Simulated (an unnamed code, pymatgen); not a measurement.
# Ga2Re2B3: calculated diffraction lines

Space group R-3m (no. 166), a = 2.9817 Å, c = 31.6250 Å.

```
site  atom    x    y       z
  6c    Re    0    0  0.9513
  6c    Ga    0    0  0.7838
  3b     B  2/3  1/3     5/6
  6c     B    0    0  0.6668
```

The structure is made up (other elements in a known structure type) and was relaxed with DFT (PBE) in that symmetry; it need not be stable.

Q: Which lines appear with neutrons of λ = 2.0775 Å (absorption by B left out) between 5° and 90°, and how strong are they (all lines; no thermal factor)?

```tsv
2θ (°)	d (Å)	I	hkl
11.310	10.5417	30.6	003
22.732	5.2708	5.9	006
34.389	3.5139	0.2	009
46.426	2.6354	4.9	0 0 12
47.607	2.5737	9.8	101
48.107	2.5485	0.3	012
50.070	2.4547	22.7	104
51.506	2.3907	0.7	015
55.205	2.2419	94.1	107
57.434	2.1619	18.6	018
59.035	2.1083	0.3	0 0 15
62.574	2.0002	7.2	1 0 10
65.463	1.9211	90.8	0 1 11
71.837	1.7707	15.7	1 0 13
72.488	1.7569	28.2	0 0 18
75.318	1.7002	2.2	0 1 14
82.877	1.5695	5.0	1 0 16
86.974	1.5094	3.1	0 1 17
87.223	1.5060	1.2	0 0 21
88.332	1.4909	100.0	110
89.445	1.4762	5.0	113
```

The strongest lines are 110 at 88.33°, 107 at 55.20° and 0 1 11 at 65.46°. These are simulated lines (pymatgen; kinematic powder neutron diffraction, constant wavelength, bound coherent scattering lengths of natural elements, Lorentz factor 1/(sin² θ cos θ), nuclear scattering alone). In this Laue class inequivalent planes fall at the same angle; a line is named by one strong member, which may differ between radiations.

Intensity goes as |F|² × multiplicity × Lorentz factor, with F = Σ b exp(−B s²) × Σ exp 2πi(hx + ky + lz) over the elements, s = sin θ/λ (b in fm):

| hkl | s (Å⁻¹) | Re: b·T × phase sum | Ga: b·T × phase sum | B: b·T × phase sum | abs F | m | L | I |
| --- | --- | --- | --- | --- | --- | --- | --- | --- |
| 110 | 0.335 | 9.20 × (6.00) | 7.29 × (6.00) | 5.30 × (9.00) | 146.6 | 6 | 2.9 | 100.0 |
| 012 | 0.196 | 9.20 × (4.91) | 7.29 × (-5.47) | 5.30 × (-0.01) | 5.3 | 6 | 6.6 | 0.3 |
| 1 0 10 | 0.250 | 9.20 × (-5.98) | 7.29 × (3.14) | 5.30 × (0.04) | 31.9 | 6 | 4.3 | 7.2 |

For 110, |F| is 100 % of what all atoms in phase would give; for 012 it is 4 %.

Wall times of the underlying runs (Ga2Re2B3), all on 4 threads of Intel Xeon Platinum 8488C (Sapphire Rapids), shared host:

| program | run | level | atoms | k-mesh | cutoff | wall time |
| --- | --- | --- | --- | --- | --- | --- |
| pymatgen | neutron powder pattern | – | – | – | – | 1.5 s |
| unnamed code | cell relaxation | PBE | 7 | 10×10×10 | 420 eV | 74 s |

[Logs are printed without paths, hosts, clocks, repeated set-up lines and the standing remarks that a program may print on its own settings, such as how far it seeks lower states.]

[A formula made up here can match a known compound.]
